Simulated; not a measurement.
# F on Cu(110): change of the work function

Aim: the work function of Cu(110) at several coverages of F (hollow site), and the dipole that each adsorbate carries.

Main program and level: unnamed code; plane-wave DFT, PBE, built-in PAW.

## Step 1: Starting point

The cell holds 4 atoms: 4 Cu. Its edges and angles: a = 3.610 Å, b = 2.553 Å, c = 21.829 Å, α = 90.0°, β = 90.0°, γ = 90.0°. Vacuum lies along c.

## Step 2: The clean slab

The bare slab comes first, as the zero from which every change is counted. The two lowest layers are held at bulk places and the upper ones relax. The dipole correction removes the false field that a one-sided slab makes across the periodic vacuum, so each face gets a flat vacuum level of its own.

input.yaml

```yaml
crystal:
  lattice:
    - [3.61, 0.0, 0.0]
    - [0.0, 2.5526554801, 0.0]
    - [0.0, 0.0, 21.8289832201]
  atoms:
    - { symbol: Cu, position: [0.5, 0.5, 0.412295887] }
    - { symbol: Cu, position: [0.0, 0.0, 0.4707652957] }
    - { symbol: Cu, position: [0.5, 0.5, 0.5292347043] }
    - { symbol: Cu, position: [0.0, 0.0, 0.587704113] }
kpoints:
  mp_grid: { grid: [12, 12, 1] }
hamiltonian:
  xc: pbe
scf:
  occupations: { method: fermi_dirac, width: 0.1 }
  convergence: { dr2_threshold: 1.0e-08 }
efield:
  axis: 3
  dipole_correction: true
  ramp_position: 0.97
  ramp_width: 0.06
relax:
  f_tol: 0.02
  max_steps: 60
  constraints: [{ sites: [0, 1] }]
output:
  write_potential: true
  write_density: true
  volumetric_format: npy
```

The run is started by

```sh
> dft run input.yaml --threads 4 --pin off --max-ram 16384MiB --backend cpu --events-out ev --progress --plain --runs-dir out
```

Numbers of over 12 decimals in the logs are rounded to 6 here.

The program printed:

```text
Engine: dft, aarch64-unknown-linux-gnu
Pseudopotentials: kind: paw
Pseudopotential: Cu, paw, valence charge 19, recommended cutoff 420 eV (normal), Cu.paw
Functional definition: PBE
  parameter kappa = 0.804
  parameter beta = 0.066725
  exchange = pbe_x(kappa = kappa, mu = beta*pi^2/3)
  correlation = pbe_c(beta = beta)
Crystal: 4 atoms, lattice volume = 201.156 Å³
Basis set: ecut = 420 eV, 3941 PW (Γ), exchange–correlation on 50×36×300 points (8 copies of the dense FFT grid, shifted against one another)
Bands: 46, of which v1, the nominal top of the filled ones, is band 38 counted from 1 (37 counted from 0)
Symmetry: 4 space group operations
k-points: 49 of 144
Non-local potential: Cu, projectors of the file, l = 0: 3, l = 1: 2, l = 2: 3, l = 3: 1
PAW form: soft (Blöchl's): semilocal exchange-correlation on the pseudo side does not see the compensation charge
PAW one-centre angular grid: Cu, 590 points (default); XC on 64 Gauss nodes
Initial density: superposition of atomic densities (neutral atoms: chi_scale 0, normalization atom), corrected by the library's trained network
Initial wavefunctions: pseudopotential atomic-orbital guess
Functional: x = pbe(κ = 0.804, μ = 0.219515), c = pbe(β = 0.066725)
SCF iter   1: F=—  HF=-26498.839620 eV  |F-HF|=—  |Δ(HF+E_count)|=         —  Δρ=1.83e-3  dr2=3.89e-2  ethr=1.77e-3  p=0.000 e·Å  D=1.06e-13 V/Å  ΔV_dip=-0.00 eV  dr2_dipole=1.81e-9  V_vac-E_F(+/−)=4.30/4.30 eV  ⟨swp⟩=8.6  Hψ=10023  notcnv=0  defer=21
efield: sawtooth ramp at fractional position 0.9700 (set: `efield.ramp_position`, or a place that a band, a saddle search or an elastic batch's reference lends), width 0.0600; the density the first Hamiltonian is built on has a dipole p = 0.000 e·Å; the dipole correction subtracts the counter field D = 1.06e-13 V/Å, which shifts the + side's vacuum level by -0.00 eV against the − side's; the planar-averaged density in the ramp window peaks in size at 2.8e-6 e/Å³
preconditioner: auto → LDOS  [metal: Δε(μ)=0.026 eV  Ē_g=7.341 eV  σ=0.100 eV  W_gap=0.07  n_scr=38 (ndim 8)  ℏωp=17.4 eV  f_vac=0.693  D(μ)=1.55/eV (n_scr^D=8)  β→1.0]
SCF iter   2: F=—  HF=-26498.849870 eV  |F-HF|=—  |Δ(HF+E_count)|=   1.03e-2  Δρ=4.30e-3  dr2=2.76e-2  ethr=5.11e-5  p=0.000 e·Å  D=3.40e-5 V/Å  ΔV_dip=-0.00 eV  dr2_dipole=5.64e-8  V_vac-E_F(+/−)=4.39/4.39 eV  ⟨swp⟩=2.1  Hψ=4075  notcnv=0  defer=70
SCF iter   3: F=—  HF=-26498.844260 eV  |F-HF|=—  |Δ(HF+E_count)|=   5.61e-3  Δρ=8.28e-4  dr2=2.23e-3  ethr=3.63e-5  p=0.000 e·Å  D=1.32e-5 V/Å  ΔV_dip=-0.00 eV  dr2_dipole=4.16e-9  V_vac-E_F(+/−)=4.39/4.39 eV  ⟨swp⟩=2.1  Hψ=2910  notcnv=0  defer=70
SCF iter   4: F=—  HF=-26498.844465 eV  |F-HF|=—  |Δ(HF+E_count)|=   2.05e-4  Δρ=7.03e-4  dr2=8.80e-4  ethr=2.94e-6  p=0.000 e·Å  D=1.59e-5 V/Å  ΔV_dip=-0.00 eV  dr2_dipole=8.09e-10  V_vac-E_F(+/−)=4.38/4.38 eV  ⟨swp⟩=2.0  Hψ=3327  notcnv=0  defer=70
SCF iter   5: F=—  HF=-26498.844446 eV  |F-HF|=—  |Δ(HF+E_count)|=   1.91e-5  Δρ=3.29e-4  dr2=1.36e-4  ethr=1.16e-6  p=0.000 e·Å  D=8.78e-6 V/Å  ΔV_dip=-0.00 eV  dr2_dipole=4.02e-9  V_vac-E_F(+/−)=4.40/4.40 eV  ⟨swp⟩=2.0  Hψ=3374  notcnv=0  defer=70
SCF iter   6: F=—  HF=-26498.844437 eV  |F-HF|=—  |Δ(HF+E_count)|=   9.29e-6  Δρ=1.60e-4  dr2=3.83e-5  ethr=1.79e-7  p=0.000 e·Å  D=8.06e-6 V/Å  ΔV_dip=-0.00 eV  dr2_dipole=3.90e-10  V_vac-E_F(+/−)=4.40/4.40 eV  ⟨swp⟩=2.0  Hψ=3190  notcnv=0  defer=70
SCF iter   7: F=—  HF=-26498.844451 eV  |F-HF|=—  |Δ(HF+E_count)|=   1.37e-5  Δρ=3.90e-5  dr2=3.52e-6  ethr=5.04e-8  p=0.000 e·Å  D=5.05e-6 V/Å  ΔV_dip=-0.00 eV  dr2_dipole=8.10e-10  V_vac-E_F(+/−)=4.40/4.40 eV  ⟨swp⟩=2.0  Hψ=3148  notcnv=0  defer=70
SCF iter   8: F=—  HF=-26498.844410 eV  |F-HF|=—  |Δ(HF+E_count)|=   4.11e-5  Δρ=2.98e-5  dr2=1.11e-6  ethr=4.63e-9  p=0.000 e·Å  D=4.46e-6 V/Å  ΔV_dip=-0.00 eV  dr2_dipole=1.52e-9  V_vac-E_F(+/−)=4.41/4.41 eV  ⟨swp⟩=2.1  Hψ=3322  notcnv=0  defer=70
SCF iter   9: F=—  HF=-26498.844409 eV  |F-HF|=—  |Δ(HF+E_count)|=   5.06e-7  Δρ=6.35e-6  dr2=4.66e-8  ethr=1.46e-9  p=0.000 e·Å  D=3.61e-8 V/Å  ΔV_dip=-0.00 eV  dr2_dipole=3.83e-10  V_vac-E_F(+/−)=4.41/4.41 eV  ⟨swp⟩=2.0  Hψ=3183  notcnv=0  defer=70
SCF iter  10: F=—  HF=-26498.844410 eV  |F-HF|=—  |Δ(HF+E_count)|=   6.09e-7  Δρ=7.32e-6  dr2=7.28e-8  ethr=1.32e-11  p=0.000 e·Å  D=1.52e-6 V/Å  ΔV_dip=-0.00 eV  dr2_dipole=1.45e-10  V_vac-E_F(+/−)=4.41/4.41 eV  ⟨swp⟩=9.8  Hψ=15612  notcnv=0
SCF iter  11: F=—  HF=-26498.844410 eV  |F-HF|=—  |Δ(HF+E_count)|=   3.21e-8  Δρ=4.38e-6  dr2=2.56e-8  ethr=6.13e-11  p=-0.000 e·Å  D=-3.92e-7 V/Å  ΔV_dip=0.00 eV  dr2_dipole=9.38e-11  V_vac-E_F(+/−)=4.41/4.41 eV  ⟨swp⟩=2.0  Hψ=3419  notcnv=0  defer=61
SCF iter  12: F=-26498.844410 eV  HF=-26498.844410 eV  |F-HF|=4.57e-9  |Δ(HF+E_count)|=   3.61e-8  Δρ=7.69e-7  dr2=8.91e-10  ethr=1.32e-11  p=0.000 e·Å  D=9.59e-8 V/Å  ΔV_dip=-0.00 eV  dr2_dipole=1.50e-12  V_vac-E_F(+/−)=4.41/4.41 eV  ⟨swp⟩=8.8  Hψ=13776  notcnv=0
SCF 1 converged in 12 iterations: F = -26498.844410 eV  dr2 = 8.91e-10
  greatest PAW one-centre occupation: 1.000 electrons in one spin orbital (limit 2), on the Cu atom at site 0 (counted from 0), in its partial waves of l = 0
relax step   1: F+E_penalty+E_count = -26498.84440968 eV  Δ(F+E_penalty+E_count) = +0.000e0 eV  max|allowed force component| = 4.337e-1 eV/Å  Δτ_max = 0.0000 Å  (12 SCF iters, accepted)
Initial density: handed on by an earlier stage of this run
Initial wavefunctions: those handed on with the density
iter 1 solved again at ethr=2.74e-6 eV; its pass at ethr=3.10e-3 eV (dr2=2.08e-3 eV) is discarded
SCF iter   1: F=—  HF=-26498.856507 eV  |F-HF|=—  |Δ(HF+E_count)|=         —  Δρ=1.47e-3  dr2=2.03e-3  ethr=2.74e-6  p=0.000 e·Å  D=2.87e-7 V/Å  ΔV_dip=-0.00 eV  dr2_dipole=7.89e-6  V_vac-E_F(+/−)=4.41/4.41 eV  ⟨swp⟩=2.4  Hψ=7328  notcnv=0  defer=69
efield: sawtooth ramp at fractional position 0.9700 (set: `efield.ramp_position`, or a place that a band, a saddle search or an elastic batch's reference lends), width 0.0600; the density the first Hamiltonian is built on has a dipole p = 0.000 e·Å; the dipole correction subtracts the counter field D = 2.87e-7 V/Å, which shifts the + side's vacuum level by -0.00 eV against the − side's; the planar-averaged density in the ramp window peaks in size at 3.4e-6 e/Å³
preconditioner: auto → LDOS  [metal: Δε(μ)=0.060 eV  Ē_g=7.457 eV  σ=0.100 eV  W_gap=0.15  n_scr=38 (ndim 8)  ℏωp=17.4 eV  f_vac=0.692  D(μ)=1.63/eV (n_scr^D=8)  β→1.0]
[...]
SCF iter   6: F=—  HF=-26498.855709 eV  |F-HF|=—  |Δ(HF+E_count)|=   6.74e-7  Δρ=1.18e-5  dr2=4.45e-7  ethr=1.14e-8  p=-0.000 e·Å  D=-4.32e-5 V/Å  ΔV_dip=0.00 eV  dr2_dipole=9.52e-8  V_vac-E_F(+/−)=4.42/4.41 eV  ⟨swp⟩=2.0  Hψ=3175  notcnv=0  defer=69
SCF iter   7: F=—  HF=-26498.855710 eV  |F-HF|=—  |Δ(HF+E_count)|=   8.10e-7  Δρ=1.42e-5  dr2=2.37e-7  ethr=5.86e-10  p=-0.000 e·Å  D=-2.57e-5 V/Å  ΔV_dip=0.00 eV  dr2_dipole=4.48e-10  V_vac-E_F(+/−)=4.41/4.41 eV  ⟨swp⟩=3.6  Hψ=4531  notcnv=0  defer=69
SCF iter   8: F=—  HF=-26498.855710 eV  |F-HF|=—  |Δ(HF+E_count)|=   6.54e-8  Δρ=3.90e-6  dr2=2.56e-8  ethr=3.11e-10  p=-0.000 e·Å  D=-1.95e-5 V/Å  ΔV_dip=0.00 eV  dr2_dipole=2.48e-11  V_vac-E_F(+/−)=4.41/4.41 eV  ⟨swp⟩=2.0  Hψ=3159  notcnv=0  defer=69
SCF iter   9: F=-26498.855710 eV  HF=-26498.855710 eV  |F-HF|=7.00e-9  |Δ(HF+E_count)|=   5.23e-8  Δρ=1.91e-6  dr2=7.75e-9  ethr=1.32e-11  p=-0.000 e·Å  D=-1.52e-5 V/Å  ΔV_dip=0.00 eV  dr2_dipole=1.50e-10  V_vac-E_F(+/−)=4.41/4.41 eV  ⟨swp⟩=9.0  Hψ=14755  notcnv=0
SCF 2 converged in 9 iterations: F = -26498.855710 eV  dr2 = 7.75e-9
relax step   2: F+E_penalty+E_count = -26498.85571010 eV  Δ(F+E_penalty+E_count) = -1.130e-2 eV  max|allowed force component| = 3.031e-1 eV/Å  Δτ_max = 0.0205 Å  (9 SCF iters, accepted)
SCF iter   1: F=—  HF=-26498.870325 eV  |F-HF|=—  |Δ(HF+E_count)|=         —  Δρ=3.28e-3  dr2=1.04e-2  ethr=1.38e-4  p=-0.000 e·Å  D=-1.53e-5 V/Å  ΔV_dip=0.00 eV  dr2_dipole=6.45e-5  V_vac-E_F(+/−)=4.42/4.42 eV  ⟨swp⟩=4.6  Hψ=5913  notcnv=0  defer=69
efield: sawtooth ramp at fractional position 0.9700 (set: `efield.ramp_position`, or a place that a band, a saddle search or an elastic batch's reference lends), width 0.0600; the density the first Hamiltonian is built on has a dipole p = -0.000 e·Å; the dipole correction subtracts the counter field D = -1.53e-5 V/Å, which shifts the + side's vacuum level by +0.00 eV against the − side's; the planar-averaged density in the ramp window peaks in size at 5.0e-6 e/Å³
preconditioner: auto → LDOS  [metal: Δε(μ)=0.062 eV  Ē_g=7.466 eV  σ=0.100 eV  W_gap=0.15  n_scr=38 (ndim 8)  ℏωp=17.4 eV  f_vac=0.693  D(μ)=1.60/eV (n_scr^D=8)  β→1.0]
SCF iter   2: F=—  HF=-26498.867857 eV  |F-HF|=—  |Δ(HF+E_count)|=   2.47e-3  Δρ=2.53e-3  dr2=9.92e-3  ethr=1.36e-5  p=-0.001 e·Å  D=-6.25e-4 V/Å  ΔV_dip=0.01 eV  dr2_dipole=2.97e-4  V_vac-E_F(+/−)=4.46/4.44 eV  ⟨swp⟩=2.0  Hψ=4766  notcnv=0  defer=67
SCF iter   3: F=—  HF=-26498.868105 eV  |F-HF|=—  |Δ(HF+E_count)|=   2.49e-4  Δρ=2.95e-3  dr2=1.06e-2  ethr=1.31e-5  p=0.001 e·Å  D=4.83e-4 V/Å  ΔV_dip=-0.01 eV  dr2_dipole=3.94e-5  V_vac-E_F(+/−)=4.42/4.43 eV  ⟨swp⟩=2.0  Hψ=4201  notcnv=0  defer=67
SCF iter   4: F=—  HF=-26498.866901 eV  |F-HF|=—  |Δ(HF+E_count)|=   1.20e-3  Δρ=1.88e-3  dr2=4.37e-3  ethr=1.31e-5  p=0.000 e·Å  D=2.41e-4 V/Å  ΔV_dip=-0.01 eV  dr2_dipole=1.68e-5  V_vac-E_F(+/−)=4.42/4.43 eV  ⟨swp⟩=1.0  Hψ=2189  notcnv=0  defer=67
SCF iter   5: F=—  HF=-26498.866139 eV  |F-HF|=—  |Δ(HF+E_count)|=   7.61e-4  Δρ=4.79e-4  dr2=2.67e-4  ethr=5.75e-6  p=-0.000 e·Å  D=-1.94e-4 V/Å  ΔV_dip=0.00 eV  dr2_dipole=4.24e-7  V_vac-E_F(+/−)=4.43/4.43 eV  ⟨swp⟩=2.0  Hψ=3232  notcnv=0  defer=67
SCF iter   6: F=—  HF=-26498.866075 eV  |F-HF|=—  |Δ(HF+E_count)|=   6.42e-5  Δρ=6.53e-5  dr2=7.23e-6  ethr=3.51e-7  p=-0.000 e·Å  D=-2.68e-4 V/Å  ΔV_dip=0.01 eV  dr2_dipole=2.93e-7  V_vac-E_F(+/−)=4.43/4.43 eV  ⟨swp⟩=2.0  Hψ=3246  notcnv=0  defer=67
SCF iter   7: F=—  HF=-26498.866019 eV  |F-HF|=—  |Δ(HF+E_count)|=   5.56e-5  Δρ=3.49e-5  dr2=2.80e-6  ethr=9.52e-9  p=-0.000 e·Å  D=-3.00e-4 V/Å  ΔV_dip=0.01 eV  dr2_dipole=3.05e-7  V_vac-E_F(+/−)=4.43/4.43 eV  ⟨swp⟩=2.0  Hψ=3994  notcnv=0  defer=67
SCF iter   8: F=—  HF=-26498.866020 eV  |F-HF|=—  |Δ(HF+E_count)|=   3.36e-7  Δρ=3.28e-5  dr2=1.56e-6  ethr=3.69e-9  p=-0.000 e·Å  D=-3.00e-4 V/Å  ΔV_dip=0.01 eV  dr2_dipole=7.27e-8  V_vac-E_F(+/−)=4.43/4.43 eV  ⟨swp⟩=2.0  Hψ=3106  notcnv=0  defer=67
SCF iter   9: F=—  HF=-26498.866020 eV  |F-HF|=—  |Δ(HF+E_count)|=   3.69e-8  Δρ=5.54e-6  dr2=1.37e-7  ethr=2.06e-9  p=-0.000 e·Å  D=-3.03e-4 V/Å  ΔV_dip=0.01 eV  dr2_dipole=2.28e-8  V_vac-E_F(+/−)=4.43/4.43 eV  ⟨swp⟩=2.0  Hψ=3035  notcnv=0  defer=67
SCF iter  10: F=-26498.866020 eV  HF=-26498.866020 eV  |F-HF|=6.27e-8  |Δ(HF+E_count)|=   1.36e-7  Δρ=1.68e-6  dr2=5.92e-9  ethr=1.32e-11  p=-0.000 e·Å  D=-3.04e-4 V/Å  ΔV_dip=0.01 eV  dr2_dipole=2.60e-10  V_vac-E_F(+/−)=4.43/4.43 eV  ⟨swp⟩=7.9  Hψ=15803  notcnv=0
SCF 3 converged in 10 iterations: F = -26498.866020 eV  dr2 = 5.92e-9
relax step   3: F+E_penalty+E_count = -26498.86601991 eV  Δ(F+E_penalty+E_count) = -1.031e-2 eV  max|allowed force component| = 6.178e-3 eV/Å  Δτ_max = 0.0556 Å  (10 SCF iters, accepted)
NSCF: frozen V_eff on 49 k-points
the search or the solves at the SCF's close seem to have found levels that the self-consistency loop had missed (the run counts 1). By its estimate they hold under 1e-12 electrons; where the run keeps them, the occupations were computed again with them
WARN: The input density's exchange-correlation potential varies sharply where the density is thin. Do not read a vacuum level from v_tot or v_xc, or from such a field of the output density. On a cell that repeats whose density bears no net charge and no dipole along the vacuum's axis use v_es (v_loc + v_h of the components); under efield.dipole_correction with no amplitude use v_es + v_field, which holds any external [...]
SCF converged after 10 iterations
Free energy (F): -26498.866020 eV
Harris-Foulkes:  -26498.866020 eV  (|F-HF|=6.27e-8)
Internal energy: -26498.813342 eV  (E = F + TS)
E sigma→0 (E₀):  -26498.839681 eV
Entropy (-TS):   -0.052678 eV (-13.170 meV/atom)
Fermi energy:    0.599702 eV
Dipole field:    D = -0.000325 V/Å  (p = -0.000362 e·Å, saw-weighted, corrected)
Work function:   Φ+ = 4.4340 eV   Φ− = 4.4269 eV
Levels:          The Fermi level and band energies are counted from a zero that moves with the ramp; work functions are not
--- Per-component energies (eV) ---
  E_band       = -2645.086871
  E_kinetic    = 1197.356169
  E_local      = -139158.538289  (includes V_loc(G=0)·N_el)
  E_nonlocal   = 1570.109886
  E_hartree    = 68014.072616
  E_xc         = -353.452587
  E_vxc        = -455.672866  (∫ρ·V_xc dr)
  E_paw        = -6661.783575  (= ΣΔE_a)
  E_vpaw       = -1826.478682  (= ΣTr[D̂ρ^β])
  E_aug_tail   = 0.001113  (compensation charges beyond the density's cutoff)
  E_efield     = 0.000000  (sawtooth field / dipole correction)
  E_vefield    = 0.000260  (∫n·V_field dr)
  E_ewald      = 48893.421326
  E_smearing   = -0.052678  (= −TS)
  E_closure    = 0.000000  (closes the sum)
  Σ components = -26498.866020   (vs F -26498.866020, Δ=0.00e0)
--- Forces (eV/Å), atoms counted from 1 ---
  atom   1  Cu     0.00000000     0.00000000     0.39489467
  atom   2  Cu     0.00000000     0.00000000    -0.39547061
  atom   3  Cu     0.00000000     0.00000000     0.00617840
  atom   4  Cu     0.00000000     0.00000000    -0.00556464
  max |Σ_I F_I| component: 3.78e-5 eV/Å
--- Band table (eV; the first three rows and the last of 49) ---
  k-point 0: bands = [... 34 lower, -1.1118, -0.9747, -0.9585, -0.7847, -0.0266, 2.7061, 3.7012, 4.5938, ... 4 higher]
  k-point 1: bands = [... 34 lower, -1.0342, -1.0075, -0.8924, -0.8681, 0.1231, 2.8767, 4.0118, 4.7516, ... 4 higher]
  k-point 2: bands = [... 34 lower, -1.0976, -1.0026, -0.9500, -0.8175, 0.5503, 3.3665, 4.8493, 5.2218, ... 4 higher]
  k-point 48: bands = [... 34 lower, -0.8274, -0.7855, 1.2466, 1.2826, 4.3491, 4.4451, 4.8089, 4.8495, ... 4 higher]
--- Relaxed structure (3 steps of the walk, 3 accepted, 0 SCFs on fresh bases) ---
  F+E_penalty+E_count = -26498.86601991 eV   max|allowed force component| = 6.178e-3 eV/Å
  atoms:
    - { symbol: Cu, position: [0.5, 0.5, 0.412296] }
    - { symbol: Cu, position: [0.0, 0.0, 0.4707652957] }
    - { symbol: Cu, position: [0.5, 0.5, 0.532718] }
    - { symbol: Cu, position: [0.0, 0.0, 0.586149] }
```

Wall time 38 s (4 threads of Arm Neoverse V1, shared host); peak memory 0.68 GiB.

Step by step:

| step | energy less that of the first step (eV) | largest force component (eV/Å) |
| --- | --- | --- |
| 1 | 0.0000 | 0.4337 |
| 2 | -0.0113 | 0.3031 |
| 3 | -0.0216 | 0.0062 |

The run keeps the 4 symmetry operations that it works with, so distortions that break them were not tested.

The atoms that moved most (Å):

| atom | dx | dy | dz | length |
| --- | --- | --- | --- | --- |
| Cu3 | 0.000 | 0.000 | 0.076 | 0.076 |
| Cu4 | 0.000 | 0.000 | -0.034 | 0.034 |

Numbers from this step:

- energy at zero smearing: -26498.8397 eV
- work function, upper face: 4.434 eV
- dipole along the normal: -3.62e-4 e·Å

Running mean over 1.276 Å of the planar mean; the ramp of the sawtooth is left out. Table of electron's electrostatic potential energy less the Fermi level by z:

| z (Å) | electron's electrostatic potential energy less the Fermi level (eV) |
| --- | --- |
| 3.0 | 4.43 |
| 3.5 | 4.43 |
| 4.0 | 4.43 |
| 4.5 | 4.43 |
| 5.0 | 4.43 |
| 5.5 | 4.42 |
| 6.0 | 4.40 |
| 6.5 | 4.35 |
| 7.0 | 4.17 |
| 7.5 | 3.53 |
| 8.0 | 0.975 |
| 8.5 | -3.83 |
| 9.0 | -7.52 |
| 9.5 | -8.51 |
| 10.0 | -8.65 |
| 10.5 | -8.34 |
| 11.0 | -8.19 |
| 11.5 | -8.78 |
| 12.0 | -9.65 |
| 12.5 | -9.29 |
| 13.0 | -6.67 |
| 13.5 | -1.85 |
| 14.0 | 2.39 |
| 14.5 | 3.90 |
| 15.0 | 4.28 |
| 15.5 | 4.39 |
| 16.0 | 4.42 |
| 16.5 | 4.43 |
| 17.0 | 4.43 |
| 17.5 | 4.43 |
| 18.0 | 4.43 |
| 18.5 | 4.43 |

The relaxation took 3 steps and lowered the energy by 0.022 eV; the largest force on the free atoms ends at 0.0062 eV/Å.

The work function of the upper face is 4.43 eV.

(Continued in part 2 of 4.)

[Logs are printed without paths, hosts, clocks, repeated set-up lines and the standing remarks that a program may print on its own settings, such as how far it seeks lower states.]

[Hosts, paths, dates, database ids (printed as entryN), source tags and the programs' standing remarks are cut or masked in the printed files.]

[Maps of the electrostatic potential energy from the program leave out the sawtooth potential of an applied field or a dipole correction, so their vacuum need not be flat; planar profiles and work functions include it.]
